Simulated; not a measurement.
# Screened interactions in Cs2TcBr6 (started from the K2PtCl6 type) (Fm-3m), part 2 of 3

How strongly is the local Coulomb interaction screened in Cs2TcBr6 (started from the K2PtCl6 type) (Fm-3m)?

Non-magnetic LDA, then constrained RPA, plane waves, PAW.

So far: Starting point; LDA bands and orbital weights.

The structure was built from a prototype and need not be the compound's stable phase.

## (3) Constrained RPA: Tc t2g, bands v2 to c1, 2×2×2 mesh, medium accuracy

Constrained RPA screens the interaction with every transition except those inside the target bands, which a later many-body model would treat itself.

This step: constrained RPA on LDA, plane waves, PAW.

The input, input.yaml:

```yaml
crystal:
  lattice:
    - [5.09259338, 0.0, 5.09259338]
    - [5.09259338, 5.09259338, 0.0]
    - [0.0, 5.09259338, 5.09259338]
  atoms:
    - { symbol: Cs, position: [0.25, 0.25, 0.25] }
    - { symbol: Cs, position: [0.75, 0.75, 0.75] }
    - { symbol: Tc, position: [0.0, 0.0, 0.0] }
    - { symbol: Br, position: [0.2430326416, 0.2430326416, 0.7569673584] }
    - { symbol: Br, position: [0.7569673584, 0.7569673584, 0.2430326416] }
    - { symbol: Br, position: [0.2430326416, 0.7569673584, 0.2430326416] }
    - { symbol: Br, position: [0.7569673584, 0.2430326416, 0.7569673584] }
    - { symbol: Br, position: [0.7569673584, 0.2430326416, 0.2430326416] }
    - { symbol: Br, position: [0.2430326416, 0.7569673584, 0.7569673584] }
kpoints:
  mp_grid: { grid: [4, 4, 4] }
hamiltonian:
  xc: lda
scf:
  occupations: { method: gaussian, width: 0.08 }
  n_extra_bands: 19
  max_iter: 150
  lower_state_search: "off"
output:
  crpa:
    kmesh: [2, 2, 2]
    target_bands: [v2, c1]
    projections: [{ species: Tc, l: d, shell: 4, orbitals: [dxz, dyz, dxy] }]
  local_orbitals:
    kmesh: [4, 4, 4]
    orbitals: [{ species: Tc, l: d, shell: 4, orbitals: [dxz, dyz, dxy] }]
    window: { bands: [v2, c1] }
    seedname: lo
```

On the command line:

```console
dft run input.yaml --threads 4 --pin off --max-ram 14745MiB --backend cpu --events-out ev --progress --plain --runs-dir out
```

Numbers of over 12 decimals in the logs are rounded to 6 here.

Output:

```text
[...]
Crystal: 9 atoms, lattice volume = 264.148 Å³
Basis set: ecut = 500 eV, 6735 PW (Γ)
Bands: 57, of which v1, the nominal top of the filled ones, is band 38 counted from 1 (37 counted from 0)
Symmetry: 48 space group operations
[...]
k-points: 8 of 64
[...]
SCF iter   1: F=—  HF=-32468.696083 eV  |F-HF|=—  |Δ(HF+E_count)|=         —  Δρ=7.23e-2  dr2=3.74e1  ethr=3.10e-3  ⟨swp⟩=8.1  Hψ=2342  notcnv=0  defer=37
[...]
SCF iter  10: F=-32463.550172 eV  HF=-32463.550172 eV  |F-HF|=1.73e-8  |Δ(HF+E_count)|=   2.59e-8  Δρ=2.13e-6  dr2=4.01e-8  ethr=1.33e-10  ⟨swp⟩=16.4  Hψ=2573  notcnv=0
SCF 1 converged in 10 iterations: F = -32463.550172 eV  dr2 = 4.01e-8
[...]
NSCF: frozen V_eff on 11 k-points
[...]
cRPA screening: q 1/8
cRPA screening: q 2/8
cRPA screening: q 6/8 (q-point 4)
SCF converged after 10 iterations
Free energy (F): -32463.550172 eV
[...]
Internal energy: -32463.508935 eV  (E = F + TS)
E sigma→0 (E₀):  -32463.529553 eV
Entropy (-TS):   -0.041237 eV (-4.582 meV/atom)
Fermi energy:    5.522895 eV
[...]
--- Band table (eV; the first three rows and the last of 8) ---
  k-point 0: bands = [... 34 lower, 4.5603, 4.5603, 5.2956, 5.2956, 5.2956, 8.4336, 8.4336, 9.6223, ... 15 higher]
  k-point 1: bands = [... 34 lower, 4.3064, 4.3947, 5.3498, 5.4377, 5.4377, 8.1853, 8.1853, 10.1629, ... 15 higher]
  k-point 2: bands = [... 34 lower, 4.2390, 4.2390, 5.3566, 5.5197, 5.5197, 8.0083, 8.0083, 11.1092, ... 15 higher]
  k-point 7: bands = [... 34 lower, 4.1082, 4.1082, 5.4969, 5.4969, 5.7899, 7.4493, 8.1038, 11.8219, ... 15 higher]
--- cRPA (band scheme, projected local orbitals): target bands 37..39 (1-based), 3 Wannier function(s), 2×2×2 mesh, 78 bands' worth read of 83 solved, ecut_chi 136.0 eV, v(q+G=0) probe_charge, pair densities all_electron ---
  bands read: the sum over 78 bands ends inside a degenerate multiplet in 8 slots, whose members it reads at an even weight; the widest, k=0: bands 78 to 80 (counted from 1) at 1/3 each
  χ-basis size per q: N_G = 941..960
  window electrons = 3.0000, filled by tetrahedron_uncorrected; constrained ε̄⁻¹(q = 0, 0) head = 0.189870; min gauge Gram eig = 0.6368
  Kanamori averages over each shell's own Wannier functions (sites counted from 0, functions from 1):
    Site 2, 4D, 3 of 5 d orbitals (Wannier functions 1, 2, 3; wannier90's mr 2, 3, 5):
      screened: U = 2.4394 eV, U' = 1.9057 eV, J = 0.2280 eV
      screened, to within: U = 9.0e-3 eV, U' = 9.0e-3 eV, J = 9.5e-4 eV
      bare: V = 10.3595 eV, V' = 9.5623 eV, J = 0.3359 eV
  Hermiticity witness max|P − P†| over intra, direct and exchange elements: 5.33e-15 eV (screened), 5.46e-27 eV (bare)
  Reality witness max|Im| over intra, direct and exchange elements: 4.18e-17 eV (screened), 1.53e-16 eV (bare)
```

It took 52 s on 4 threads of Arm Neoverse V1, shared host; peak memory 1.3 GiB; 3 min of CPU time.

This step gave:

```
U                                                 : 2.439 eV
U prime (inter-orbital)                           : 1.906 eV
J                                                 : 0.2280 eV
bare V                                            : 10.36 eV
bare J                                            : 0.3359 eV
stated bound on U                                 : 0.008954 eV
U over bare V                                     : 0.2355
electrons in the window                           : 3.000
head of the constrained inverse dielectric matrix : 0.1899
least eigenvalue of the projection's overlap      : 0.6368
target functions                                  : 3
bands in the sums                                 : 78
r.m.s. miss of the model bands                    : 0.004528 eV
width of the target bands                         : 0.7023 eV
weight of the projected orbitals in the window    : 0.6673
```

On the Tc t2g shell, screening brings the on-site interaction from 10.4 eV down to U = 2.44 eV.

Kanamori averages over each shell's functions. Crpa shells, by row:

```csv
site,element,shell,orbitals,U (eV),U' (eV),J (eV),bare V (eV),bare V' (eV),bare J (eV),bound on U (eV)
3,Tc,4D,3,2.439,1.906,0.228,10.36,9.562,0.3359,0.008954
```

Density-density elements U_iijj, eV. U matrix, by row:

```csv
orbital,Tc3 dxz,Tc3 dyz,Tc3 dxy
Tc3 dxz,2.439,1.906,1.906
Tc3 dyz,1.906,2.439,1.906
Tc3 dxy,1.906,1.906,2.439
```

Exchange elements U_ijji, eV. J matrix, by row:

```csv
orbital,Tc3 dxz,Tc3 dyz,Tc3 dxy
Tc3 dxz,-,0.228,0.228
Tc3 dyz,0.228,-,0.228
Tc3 dxy,0.228,0.228,-
```

Projected local orbitals of the target window. Electronic bands along the path, in eV, zero at the Fermi level; # counts the bands kept:

```csv
point,#1,#2,#3
Γ,-0.23,-0.23,-0.23
halfway,-0.34,0.07,0.07
X,-0.43,0.27,0.27
halfway,-0.37,0.25,0.26
U,-0.23,0.19,0.21
jump to K,-0.23,0.19,0.21
halfway,-0.11,-0.04,-0.04
Γ,-0.23,-0.23,-0.23
halfway,-0.17,-0.09,-0.09
L,-0.17,0.00,0.00
halfway,-0.07,-0.02,0.15
W,-0.03,-0.03,0.27
halfway,-0.30,0.20,0.27
X,-0.43,0.27,0.27
```

The same for Kohn-Sham, solved directly:

```csv
point,#1,#2,#3
Γ,-0.23,-0.23,-0.23
X,-0.43,0.27,0.27
U,-0.23,0.17,0.21
K,-0.23,0.17,0.21
Γ,-0.23,-0.23,-0.23
L,-0.17,0.00,0.00
W,-0.03,-0.03,0.27
X,-0.43,0.27,0.27
```

The first set of electronic bands as a text plot (rows in eV):

```
    0.3 |           ****                                 ********
    0.2 |         **    **                              *     *
    0.2 |        *       **                            *
    0.2 |                  *                                 *
    0.1 |       *          *                          *
    0.1 |                   *                        *      *
    0.1 |      *            ***
    0.1 |                                           *
    0.0 |                    ***                   *       *
    0.0 |    **                                ********
    0.0 |                      **             *        ****
   -0.1 |                    *** *           *        **
   -0.1 |   *               *    ***        *        *     *
   -0.1 |                       *          *        *
   -0.2 |  *               *     ****     *  **** **
   -0.2 |                         ***      **    *
   -0.2 | *                         **  ***                 *
   -0.2 |***              *           **                     *
   -0.3 |   *            *
   -0.3 |    **
   -0.3 |               *
   -0.4 |      *       *                                      *
   -0.4 |       **
   -0.4 |         *****                                        **
         Γ           X  U|K            Γ         L        W     X
```

Onsite levels, by row:

```csv
orbital,level less Fermi level (eV)
Tc3 dxz,-0.0113
Tc3 dyz,-0.0113
Tc3 dxy,-0.0113
```

Largest distinct elements between sites. Hoppings, by row:

```csv
from,to,cell,distance (Å),t (eV)
Tc3 dxz,Tc3 dxz,0 1 -1,7.202,-0.0758
Tc3 dxy,Tc3 dxy,0 -1 1,7.202,0.0124
Tc3 dyz,Tc3 dxz,0 -1 0,7.202,0.0108
Tc3 dyz,Tc3 dyz,-2 2 0,14.4,-0.0084
Tc3 dxy,Tc3 dxy,-1 -1 1,10.19,0.0031
Tc3 dyz,Tc3 dxz,-2 1 0,12.47,0.0013
Tc3 dyz,Tc3 dxz,2 0 -2,14.4,-9.00e-4
Tc3 dxz,Tc3 dxz,-1 1 1,10.19,9.00e-4
Tc3 dxy,Tc3 dxy,0 0 2,14.4,3.00e-4
Tc3 dxz,Tc3 dxz,-1 0 2,12.47,2.00e-4
Tc3 dxy,Tc3 dxy,-1 2 1,16.1,1.00e-4
Tc3 dyz,Tc3 dyz,3 -1 -1,17.64,1.00e-4
```

## (4) Constrained RPA: Tc d, bands v2 to c3, 2×2×2 mesh, medium accuracy

input.yaml, as its differences from that of step 3:

```diff
@@ -27,8 +27,8 @@
     kmesh: [2, 2, 2]
-    target_bands: [v2, c1]
-    projections: [{ species: Tc, l: d, shell: 4, orbitals: [dxz, dyz, dxy] }]
+    target_bands: [v2, c3]
+    projections: [{ species: Tc, l: d, shell: 4 }]
   local_orbitals:
     kmesh: [4, 4, 4]
-    orbitals: [{ species: Tc, l: d, shell: 4, orbitals: [dxz, dyz, dxy] }]
-    window: { bands: [v2, c1] }
+    orbitals: [{ species: Tc, l: d, shell: 4 }]
+    window: { bands: [v2, c3] }
     seedname: lo
```

Output:

```text
[...]
Crystal: 9 atoms, lattice volume = 264.148 Å³
Basis set: ecut = 500 eV, 6735 PW (Γ)
Bands: 57, of which v1, the nominal top of the filled ones, is band 38 counted from 1 (37 counted from 0)
Symmetry: 48 space group operations
[...]
k-points: 8 of 64
[...]
SCF iter   1: F=—  HF=-32468.696083 eV  |F-HF|=—  |Δ(HF+E_count)|=         —  Δρ=7.23e-2  dr2=3.74e1  ethr=3.10e-3  ⟨swp⟩=8.1  Hψ=2342  notcnv=0  defer=37
[...]
SCF iter  10: F=-32463.550172 eV  HF=-32463.550172 eV  |F-HF|=1.73e-8  |Δ(HF+E_count)|=   2.59e-8  Δρ=2.13e-6  dr2=4.01e-8  ethr=1.33e-10  ⟨swp⟩=16.4  Hψ=2573  notcnv=0
SCF 1 converged in 10 iterations: F = -32463.550172 eV  dr2 = 4.01e-8
[...]
cRPA screening: q 1/8
cRPA screening: q 2/8
cRPA screening: q 6/8 (q-point 4)
SCF converged after 10 iterations
Free energy (F): -32463.550172 eV
[...]
Internal energy: -32463.508935 eV  (E = F + TS)
E sigma→0 (E₀):  -32463.529553 eV
Entropy (-TS):   -0.041237 eV (-4.582 meV/atom)
Fermi energy:    5.522895 eV
[...]
--- Band table (eV; the first three rows and the last of 8) ---
  k-point 0: bands = [... 34 lower, 4.5603, 4.5603, 5.2956, 5.2956, 5.2956, 8.4336, 8.4336, 9.6223, ... 15 higher]
  k-point 1: bands = [... 34 lower, 4.3064, 4.3947, 5.3498, 5.4377, 5.4377, 8.1853, 8.1853, 10.1629, ... 15 higher]
  k-point 2: bands = [... 34 lower, 4.2390, 4.2390, 5.3566, 5.5197, 5.5197, 8.0083, 8.0083, 11.1092, ... 15 higher]
  k-point 7: bands = [... 34 lower, 4.1082, 4.1082, 5.4969, 5.4969, 5.7899, 7.4493, 8.1038, 11.8219, ... 15 higher]
[...]
χ-basis size per q: N_G = 941..960
[...]
Site 2, 4D, 5 of 5 d orbitals (Wannier functions 1, 2, 3, 4, 5; wannier90's mr 1, 2, 3, 4, 5):
      screened: U = 2.3785 eV, U' = 1.9020 eV, J = 0.2023 eV
      screened d-shell averages: U_bar = F0 = 1.9973 eV, J_bar = 0.2976 eV
      screened, to within: U = 7.0e-3 eV, U' = 7.0e-3 eV, J = 7.2e-4 eV
      screened d-shell averages, to within: U_bar = 5.5e-3 eV, J_bar = 1.1e-3 eV
      bare: V = 9.8728 eV, V' = 9.1311 eV, J = 0.2941 eV
      bare d-shell averages: V_bar = F0 = 9.2795 eV, J_bar = 0.4424 eV
[...]
```

Elapsed: 82 s, on 4 threads; peak memory 1.4 GiB.

This step gave:

```yaml
u: 2.378 eV
u_prime_inter_orbital: 1.902 eV
j: 0.2023 eV
bare_v: 9.873 eV
bare_j: 0.2941 eV
stated_bound_on_u: 0.006906 eV
u_over_bare_v: 0.2409
electrons_in_the_window: 3.000
head_of_the_constrained_inverse_dielectric_matrix: 0.1930
least_eigenvalue_of_the_projection_s_overlap: 0.4717
target_functions: 5
bands_in_the_sums: 82
r_m_s_miss_of_the_model_bands: 0.003803 eV
width_of_the_target_bands: 3.340 eV
weight_of_the_projected_orbitals_in_the_window: 0.5989
```

On the Tc d shell, screening brings the on-site interaction from 9.9 eV down to U = 2.38 eV.

Kanamori averages over each shell's functions. Crpa shells, by row:

```csv
site,element,shell,orbitals,U (eV),U' (eV),J (eV),bare V (eV),bare V' (eV),bare J (eV),bound on U (eV)
3,Tc,4D,5,2.378,1.902,0.2023,9.873,9.131,0.2941,0.006906
```

Density-density elements U_iijj, eV. U matrix, by row:

```csv
orbital,Tc3 dz2,Tc3 dxz,Tc3 dyz,Tc3 dx2-y2,Tc3 dxy
Tc3 dz2,2.24,1.972,1.972,1.743,1.791
Tc3 dxz,1.972,2.471,1.935,1.852,1.935
Tc3 dyz,1.972,1.935,2.471,1.852,1.935
Tc3 dx2-y2,1.743,1.852,1.852,2.24,2.033
Tc3 dxy,1.791,1.935,1.935,2.033,2.471
```

Exchange elements U_ijji, eV. J matrix, by row:

```csv
orbital,Tc3 dz2,Tc3 dxz,Tc3 dyz,Tc3 dx2-y2,Tc3 dxy
Tc3 dz2,-,0.163,0.163,0.249,0.214
Tc3 dxz,0.163,-,0.232,0.197,0.232
Tc3 dyz,0.163,0.232,-,0.197,0.232
Tc3 dx2-y2,0.249,0.197,0.197,-,0.145
Tc3 dxy,0.214,0.232,0.232,0.145,-
```

Projected local orbitals of the target window. The electronic bands at the labelled points (eV, zero at the Fermi level; # counts the bands kept):

```csv
point,#1,#2,#3,#4,#5
Γ,-0.23,-0.23,-0.23,2.91,2.91
halfway,-0.34,0.07,0.07,2.19,2.91
X,-0.43,0.27,0.27,1.57,2.90
halfway,-0.36,0.25,0.26,1.65,2.83
U,-0.23,0.18,0.21,1.86,2.68
jump to K,-0.23,0.18,0.21,1.86,2.68
halfway,-0.11,-0.04,-0.04,2.51,2.61
Γ,-0.23,-0.23,-0.23,2.91,2.91
halfway,-0.17,-0.09,-0.09,2.66,2.66
L,-0.17,0.00,0.00,2.49,2.49
halfway,-0.07,-0.02,0.15,2.18,2.54
W,-0.03,-0.03,0.27,1.93,2.58
halfway,-0.30,0.19,0.27,1.72,2.77
X,-0.43,0.27,0.27,1.57,2.90
```

The same for Kohn-Sham, solved directly:

```csv
point,#1,#2,#3,#4,#5
Γ,-0.23,-0.23,-0.23,2.91,2.91
X,-0.43,0.27,0.27,1.57,2.90
U,-0.23,0.17,0.21,1.86,2.68
K,-0.23,0.17,0.21,1.86,2.68
Γ,-0.23,-0.23,-0.23,2.91,2.91
L,-0.17,0.00,0.00,2.49,2.49
W,-0.03,-0.03,0.27,1.93,2.58
X,-0.43,0.27,0.27,1.57,2.90
```

The first set of electronic bands as a text plot (rows in eV, shown from -0.4 to 2.5 only):

```
    2.4 |    **              ***                  ***
    2.3 |                    **                      *
    2.2 |      *            *                         *
    2.0 |                  *                           **
    1.9 |       *                                        ***
    1.8 |        *       **                                 **
    1.7 |         **   **                                     *
    1.6 |           ***                                        **
    1.4 |
    1.3 |
    1.2 |
    1.1 |
    1.0 |
    0.8 |
    0.7 |
    0.6 |
    0.5 |
    0.4 |
    0.2 |        **********                            **********
    0.1 |      **          ****                     ***     **
    0.0 |    **              *****           ***************
   -0.1 |  **              **   *****     *************    *
   -0.2 |****            **       *********                 **
   -0.4 |    ************                                     ***
         Γ           X  U|K            Γ         L        W     X
```

Onsite levels, by row:

```csv
orbital,level less Fermi level (eV)
Tc3 dz2,2.417
Tc3 dxz,-0.0089
Tc3 dyz,-0.0089
Tc3 dx2-y2,2.417
Tc3 dxy,-0.0089
```

Largest distinct elements between sites. Hoppings, by row:

```csv
from,to,cell,distance (Å),t (eV)
Tc3 dx2-y2,Tc3 dx2-y2,0 1 0,7.202,0.1244
Tc3 dz2,Tc3 dz2,-1 1 0,7.202,0.0821
Tc3 dxz,Tc3 dxz,0 -1 1,7.202,-0.0755
Tc3 dx2-y2,Tc3 dz2,1 -1 0,7.202,0.0733
Tc3 dz2,Tc3 dz2,1 0 -1,7.202,-0.0448
Tc3 dz2,Tc3 dxy,0 -1 0,7.202,-0.0374
Tc3 dx2-y2,Tc3 dxz,-1 0 0,7.202,0.0324
Tc3 dz2,Tc3 dxz,-1 0 0,7.202,0.0187
Tc3 dxy,Tc3 dxy,0 1 -1,7.202,0.0122
Tc3 dxz,Tc3 dxy,-1 1 0,7.202,-0.0113
Tc3 dz2,Tc3 dz2,-1 1 -1,10.19,-0.0091
Tc3 dyz,Tc3 dyz,2 -2 0,14.4,-0.0079
```

[end of part 2 of 3]

[Paths, hosts, dates, memory and timing lines, banners, echoed tables and standing remarks are left out of the program output.]

[Logs are printed without paths, hosts, clocks, repeated set-up lines and the standing remarks that a program may print on its own settings, such as how far it seeks lower states.]

[Runs of the session that timed out or met a known fault of the program may be left out.]

[Hosts, paths, dates, database ids (printed as entryN), source tags and the programs' standing remarks are cut or masked in the printed files.]
